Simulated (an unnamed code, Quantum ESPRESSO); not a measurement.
# Band edges of honeycomb GeSe, 1 layer under strain, part 2 of 2

Wanted: deformation of the bands of honeycomb GeSe, 1 layer, driven from Python.

Quantum ESPRESSO 7.5; plane-wave DFT, PBE, GBRV ultrasoft pseudopotentials; geometry by the unnamed code with PAW datasets.

So far. Step 2 (Geometry from the unnamed code): Little changed from the start: no atom moved by 0.005 Å and no cell edge by 0.1 %.

### 3. The script

Under ESM bc1 levels count from the vacuum, or from the mean of the two vacuum levels where the sheet has a dipole, so band edges at unlike strains can be compared.

Level of this step: plane-wave DFT, PBE, GBRV ultrasoft pseudopotentials (Quantum ESPRESSO 7.5).

run.py reads:

```python
import json
import numpy as np
from ase import Atoms
from ase.calculators.espresso import Espresso, EspressoProfile

profile = EspressoProfile(command='mpirun -n 2 pw.x -nk 2', pseudo_dir='../pseudo')
pseudopotentials = {'Ge': 'ge_pbe_v1.4.uspp.F.UPF', 'Se': 'se_pbe_v1.uspp.F.UPF'}
system = {'ecutwfc': 40, 'ecutrho': 200, 'occupations': 'smearing', 'smearing': 'fd', 'degauss': 0.002}


def calculator(name, kpts, **extra):
    data = dict(control=dict(tprnfor=True, verbosity='high', disk_io='none'),
                system=system | extra,
                electrons=dict(conv_thr=1e-09, mixing_beta=0.4, mixing_mode='plain',
                               electron_maxstep=100))
    return Espresso(profile=profile, directory=name, pseudopotentials=pseudopotentials, kpts=kpts, input_data=data)


def centre(atoms):
    z = atoms.positions[:, 2]
    atoms.positions[:, 2] -= (z.max() + z.min()) / 2  # ESM wants the slab about z = 0
    return atoms

sheet = Atoms(
    ['Se', 'Ge'],
    scaled_positions=[
        [0.6666666667, 0.3333333333, 0.4561543524],
        [0.3333333333, 0.6666666667, 0.5438456476]],
    cell=[
        [3.670222569425, 0.000000000000, 0.000000000000],
        [-1.835111284712, 3.178505982665, 0.000000000000],
        [0.000000000000, 0.000000000000, 16.450000000000]],
    pbc=True)

rows = []
for strain in [-0.03, -0.015, 0.0, 0.015, 0.03]:
    atoms = sheet.copy()
    atoms.set_cell(sheet.cell.array * [[1 + strain], [1 + strain], [1]], scale_atoms=True)
    atoms = centre(atoms)
    atoms.calc = calculator(f's{strain:+.3f}', (12, 12, 1), assume_isolated='esm', esm_bc='bc1', nbnd=14)
    energy = atoms.get_potential_energy()
    levels = np.array([atoms.calc.get_eigenvalues(kpt=i) for i in range(len(atoms.calc.get_ibz_k_points()))])
    top, bottom = levels[:, 9].max(), levels[:, 10].min()
    direct = (levels[:, 10] - levels[:, 9]).min()
    rows.append([strain, energy, top, bottom, direct])
    print(f'strain {strain:+.3f}: E = {energy:.5f} eV, valence top {top:.3f}, conduction bottom {bottom:.3f}, '
          f'gap {bottom - top:.3f}, least direct gap {direct:.3f} eV')

x, energy, top, bottom, direct = np.array(rows).T
area = np.linalg.norm(np.cross(*sheet.cell[:2]))
stiffness = np.polyfit(x, energy, 2)[0] / area * 16.0218  # C11 + C12, heights clamped
print(f'valence and conduction edges move by {np.polyfit(x, top, 1)[0]:.2f} and {np.polyfit(x, bottom, 1)[0]:.2f} eV per unit biaxial strain')
print(f'C11 + C12 with clamped heights: {stiffness:.1f} N/m')
json.dump(dict(rows=rows, stiffness=stiffness), open('result.json', 'w'))
```

The run is started by

```bash
$ OMP_NUM_THREADS=1 python run.py
```

The log of the run:

```text
strain -0.030: E = -3500.43669 eV, valence top -5.779, conduction bottom -3.522, gap 2.257, least direct gap 2.628 eV
strain -0.015: E = -3500.46423 eV, valence top -5.854, conduction bottom -3.528, gap 2.325, least direct gap 2.613 eV
strain +0.000: E = -3500.47274 eV, valence top -5.829, conduction bottom -3.533, gap 2.296, least direct gap 2.552 eV
strain +0.015: E = -3500.46436 eV, valence top -5.790, conduction bottom -3.536, gap 2.254, least direct gap 2.451 eV
strain +0.030: E = -3500.44104 eV, valence top -5.754, conduction bottom -3.660, gap 2.094, least direct gap 2.253 eV
valence and conduction edges move by 0.75 and -1.90 eV per unit biaxial strain
C11 + C12 with clamped heights: 51.7 N/m
```

The input that ASE wrote for the first run, and its log:

```
&CONTROL
   verbosity        = 'high'
   tprnfor          = .true.
   disk_io          = 'none'
   pseudo_dir       = '../pseudo'
/
&SYSTEM
   nbnd             = 14
   ecutwfc          = 40
   ecutrho          = 200
   occupations      = 'smearing'
   degauss          = 0.002
   smearing         = 'fd'
   assume_isolated  = 'esm'
   esm_bc           = 'bc1'
   ntyp             = 2
   nat              = 2
   ibrav            = 0
/
&ELECTRONS
   electron_maxstep = 100
   conv_thr         = 1e-09
   mixing_mode      = 'plain'
   mixing_beta      = 0.4
/
&IONS
/
&CELL
/
&FCP
/
&RISM
/
ATOMIC_SPECIES
Se 78.971 se_pbe_v1.uspp.F.UPF
Ge 72.63 ge_pbe_v1.4.uspp.F.UPF

K_POINTS automatic
12 12 1  0 0 0

CELL_PARAMETERS angstrom
3.56011589234225 0.00000000000000 0.00000000000000
-1.78005794617064 3.08315080318505 0.00000000000000
0.00000000000000 0.00000000000000 16.45000000000000

ATOMIC_POSITIONS angstrom
Se 1.7800579463 1.0277169343 -0.7212609030  
Ge -0.0000000002 2.0554338689 0.7212609030
```

```text
Program PWSCF v.7.5 starts
[citation notice left out]

     Parallel version (MPI & OpenMP), running on       2 processor cores
     Number of MPI processes:                 2
     Threads/MPI process:                     1

     MPI processes distributed on     1 nodes
[... 1 line left out ...]

Warning: card &CELL ignored
Warning: card &FCP ignored
Warning: card &RISM ignored

     Current dimensions of program PWSCF are:
     Max number of different atomic species (ntypx) = 10
     Max number of k-points (npk) =  40000
     Max angular momentum in pseudopotentials (lmaxx) =  4
     Message from routine setup:
     using ibrav=0 with symmetry is DISCOURAGED, use correct ibrav instead

     K-points division:     npool     =       2
     Subspace diagonalization in iterative solution of the eigenvalue problem:
     a serial algorithm will be used

     G-vector sticks info
     --------------------
     sticks:   dense  smooth     PW     G-vecs:    dense   smooth      PW
     Sum         625     499    151                58183    41675    6951

     Using Slab Decomposition

     bravais-lattice index     =            0
     lattice parameter (alat)  =       6.7276  a.u.
     unit-cell volume          =    1218.4884 (a.u.)^3
     number of atoms/cell      =            2
     number of atomic types    =            2
     number of electrons       =        20.00
     number of Kohn-Sham states=           14
     kinetic-energy cutoff     =      40.0000  Ry
     charge density cutoff     =     200.0000  Ry
     scf convergence threshold =      1.0E-09
     mixing beta               =       0.4000
     number of iterations used =            8  plain     mixing
     Exchange-correlation=  SLA  PW   PBX  PBC
                           (   1   4   3   4   0   0   0)

     Effective Screening Medium Method
     =================================
     Boundary Conditions: Vacuum-Slab-Vacuum
     total charge in unit cell        =   0.0000
     grid points for fit at edges     =        4

[... 10 lines left out ...]
     PseudoPot. # 1 for Se read from file:
     ../pseudo/se_pbe_v1.uspp.F.UPF
     Pseudo is Ultrasoft + core correction, Zval =  6.0
     Generated by new atomic code, or converted to UPF format
     Using radial grid of  877 points,  6 beta functions with:
                l(1) =   0
                l(2) =   0
                l(3) =   1
                l(4) =   1
                l(5) =   2
                l(6) =   2
     Q(r) pseudized with  8 coefficients,  rinner =    1.300   1.300   1.300
                                                       1.300   1.300

     PseudoPot. # 2 for Ge read from file:
     ../pseudo/ge_pbe_v1.4.uspp.F.UPF
     Pseudo is Ultrasoft + core correction, Zval = 14.0
     Generated by new atomic code, or converted to UPF format
     Using radial grid of  873 points,  6 beta functions with:
                l(1) =   0
[... 426 lines left out ...]

[... 1 line left out ...]

     total energy              =    -257.27737354 Ry
     estimated scf accuracy    <          4.7E-09 Ry

     iteration # 17     ecut=    40.00 Ry     beta= 0.40
[... 1 line left out ...]

[... 1 line left out ...]
------------------
[... 1 line left out ...]

     negative rho (up, down):  1.964E-04 0.000E+00

[... 1 line left out ...]

     End of self-consistent calculation

          k = 0.0000 0.0000 0.0000 (  5163 PWs)   bands (ev):

   -29.3924 -29.3924 -29.3388 -29.3388 -29.3265 -19.5712 -12.3075  -6.2223
    -5.7785  -5.7785  -2.9387  -0.9067  -0.9067  -0.4876

     occupation numbers
     1.0000   1.0000   1.0000   1.0000   1.0000   1.0000   1.0000   1.0000
     1.0000   1.0000   0.0000   0.0000   0.0000   0.0000

[... 108 lines left out ...]

     the Fermi energy is    -5.0836 ev

!    total energy              =    -257.27737354 Ry
     estimated scf accuracy    <          6.8E-11 Ry
     smearing contrib. (-TS)   =      -0.00000000 Ry
     internal energy E=F+TS    =    -257.27737354 Ry

     The total energy is F=E-TS. E is the sum of the following terms:
     one-electron contribution =      92.06437919 Ry
     hartree contribution      =     -39.14827075 Ry
     xc contribution           =     -87.93523121 Ry
     ewald contribution        =    -222.25825077 Ry

     convergence has been achieved in  17 iterations

     negative rho (up, down):  1.964E-04 0.000E+00

     Forces acting on atoms (cartesian axes, Ry/au):

     atom    1 type  1   force =     0.00000000    0.00000000   -0.01649501
     atom    2 type  2   force =     0.00000000    0.00000000    0.01649270
     The non-local contrib.  to forces
     atom    1 type  1   force =     0.00000000    0.00000000    0.31429449
     atom    2 type  2   force =     0.00000000   -0.00000000   -0.93388335
     The ionic contribution  to forces
     atom    1 type  1   force =    -0.00000000    0.00000000  -23.38259640
     atom    2 type  2   force =     0.00000000   -0.00000000   23.38259640
     The local contribution  to forces
     atom    1 type  1   force =    -0.00000000    0.00000000   23.08635870
     atom    2 type  2   force =     0.00000008   -0.00000005  -22.44274483
     The core correction contribution to forces
     atom    1 type  1   force =     0.00000000   -0.00000000   -0.03453061
     atom    2 type  2   force =     0.00000001   -0.00000001    0.01053152
     The Hubbard contrib.    to forces
     atom    1 type  1   force =     0.00000000    0.00000000    0.00000000
     atom    2 type  2   force =     0.00000000    0.00000000    0.00000000
     The SCF correction term to forces
     atom    1 type  1   force =    -0.00000000   -0.00000000   -0.00002119
     atom    2 type  2   force =     0.00000000   -0.00000000   -0.00000703

     Total force =     0.023326     Total SCF correction =     0.000022
     Message from routine punch:
     Nothing written, as per user request (disk_io='none')

[... 1 line left out ...]

[... 1 line left out ...]

[... 1 line left out ...]

[... 3 lines left out ...]

[... 1 line left out ...]

[... 2 lines left out ...]

[... 1 line left out ...]

[... 1 line left out ...]

=------------------------------------------------------------------------------=
   JOB DONE.
=------------------------------------------------------------------------------=
```

This step gave:

```
biaxial stiffness : 51.71 N/m
```

The band edge from the vacuum level by biaxial strain:

| biaxial strain (%) | valence top (eV) | conduction bottom (eV) |
| --- | --- | --- |
| -3.00 | -5.78 | -3.52 |
| -1.50 | -5.85 | -3.53 |
| 0.00 | -5.83 | -3.53 |
| 1.50 | -5.79 | -3.54 |
| 3.00 | -5.75 | -3.66 |

The gap by biaxial strain:

| biaxial strain (%) | on the mesh (eV) | least direct (eV) |
| --- | --- | --- |
| -3.00 | 2.26 | 2.63 |
| -1.50 | 2.33 | 2.61 |
| 0.00 | 2.30 | 2.55 |
| 1.50 | 2.25 | 2.45 |
| 3.00 | 2.09 | 2.25 |

The energy over the lowest by biaxial strain:

| biaxial strain (%) | energy over the lowest (meV) |
| --- | --- |
| -3.00 | 36.1 |
| -1.50 | 8.51 |
| 0.00 | 0 |
| 1.50 | 8.37 |
| 3.00 | 31.7 |

### 4. Running the series: PBEsol, GBRV ultrasoft

Level of this step: plane-wave DFT, PBEsol, GBRV ultrasoft pseudopotentials (Quantum ESPRESSO 7.5).

run.py, as its differences from the input of step 3:

```diff
@@ -6,3 +6,3 @@
 profile = EspressoProfile(command='mpirun -n 2 pw.x -nk 2', pseudo_dir='../pseudo')
-pseudopotentials = {'Ge': 'ge_pbe_v1.4.uspp.F.UPF', 'Se': 'se_pbe_v1.uspp.F.UPF'}
+pseudopotentials = {'Ge': 'ge_pbesol_v1.4.uspp.F.UPF', 'Se': 'se_pbesol_v1.uspp.F.UPF'}
 system = {'ecutwfc': 40, 'ecutrho': 200, 'occupations': 'smearing', 'smearing': 'fd', 'degauss': 0.002}
```

The run is started by

```bash
$ OMP_NUM_THREADS=1 python run.py
```

The log of the run:

```text
strain -0.030: E = -3490.00667 eV, valence top -5.829, conduction bottom -3.631, gap 2.198, least direct gap 2.572 eV
strain -0.015: E = -3490.00748 eV, valence top -5.903, conduction bottom -3.635, gap 2.268, least direct gap 2.558 eV
strain +0.000: E = -3489.99051 eV, valence top -5.872, conduction bottom -3.636, gap 2.236, least direct gap 2.495 eV
strain +0.015: E = -3489.95786 eV, valence top -5.831, conduction bottom -3.636, gap 2.195, least direct gap 2.397 eV
strain +0.030: E = -3489.91141 eV, valence top -5.794, conduction bottom -3.756, gap 2.037, least direct gap 2.198 eV
valence and conduction edges move by 0.95 and -1.69 eV per unit biaxial strain
C11 + C12 with clamped heights: 48.0 N/m
```

This step gave:

| Quantity | Value |
| --- | --- |
| biaxial stiffness | 48.05 N/m |

Table of band edge from the vacuum level by biaxial strain:

| biaxial strain (%) | valence top (eV) | conduction bottom (eV) |
| --- | --- | --- |
| -3.00 | -5.83 | -3.63 |
| -1.50 | -5.90 | -3.63 |
| 0.00 | -5.87 | -3.64 |
| 1.50 | -5.83 | -3.64 |
| 3.00 | -5.79 | -3.76 |

Table of gap by biaxial strain:

| biaxial strain (%) | on the mesh (eV) | least direct (eV) |
| --- | --- | --- |
| -3.00 | 2.20 | 2.57 |
| -1.50 | 2.27 | 2.56 |
| 0.00 | 2.24 | 2.50 |
| 1.50 | 2.19 | 2.40 |
| 3.00 | 2.04 | 2.20 |

Table of energy over the lowest by biaxial strain:

| biaxial strain (%) | energy over the lowest (meV) |
| --- | --- |
| -3.00 | 0.814 |
| -1.50 | 0 |
| 0.00 | 17.0 |
| 1.50 | 49.6 |
| 3.00 | 96.1 |

### 5. A check by hand

Under equal strain ε in the plane, E = A (C11 + C12) ε². From the points at ±1.5 %: d²E/dε² = (8.51 + 8.37 − 2 × 0.00) meV / 0.015² = 75 eV, and 75/(2 × 11.666 Å²) × 16.02 = 52 N/m.

### 6. Summary of results

- C11 + C12, heights clamped, PBE, GBRV ultrasoft: 52 N/m
- gap on the mesh at zero strain, PBE, GBRV ultrasoft: 2.30 eV
- valence top below the mean of the two vacuum levels at zero strain, PBE, GBRV ultrasoft: 5.83 eV
- C11 + C12, heights clamped, PBEsol, GBRV ultrasoft: 48 N/m
- gap on the mesh at zero strain, PBEsol, GBRV ultrasoft: 2.24 eV
- valence top below the mean of the two vacuum levels at zero strain, PBEsol, GBRV ultrasoft: 5.87 eV

The sheet's biaxial stiffness comes to 52 N/m and its gap at zero strain to 2.30 eV (PBE, GBRV ultrasoft). From −3 % to +3 % the gap on the mesh goes from 2.26 to 2.09 eV, through a peak of 2.33 eV; it is indirect at every strain. The valence top and conduction bottom bend along the series, so the script's straight-line slope describes them poorly. Heights are clamped under strain, which makes a sheet with several atomic planes too stiff. Zero strain is the PBE cell; under PBEsol the energy is lowest near -2.3 %, so its stiffness is taken away from its own minimum. Semilocal gaps are too small. The sheet carries a dipole, so the two faces have unlike vacuum levels and the zero lies between them. Spin-orbit coupling is left out; depending on the atoms that carry the levels of interest, it can split and shift them by tens to hundreds of meV.

[Logs are printed without paths, hosts, clocks, repeated set-up lines and the standing remarks that a program may print on its own settings, such as how far it seeks lower states.]

[Hosts, paths, dates, database ids (printed as entryN), source tags and the programs' standing remarks are cut or masked in the printed files.]

[Maps of the electrostatic potential energy from the unnamed code leave out the sawtooth potential of an applied field or a dipole correction, so their vacuum need not be flat; planar profiles and work functions include it.]
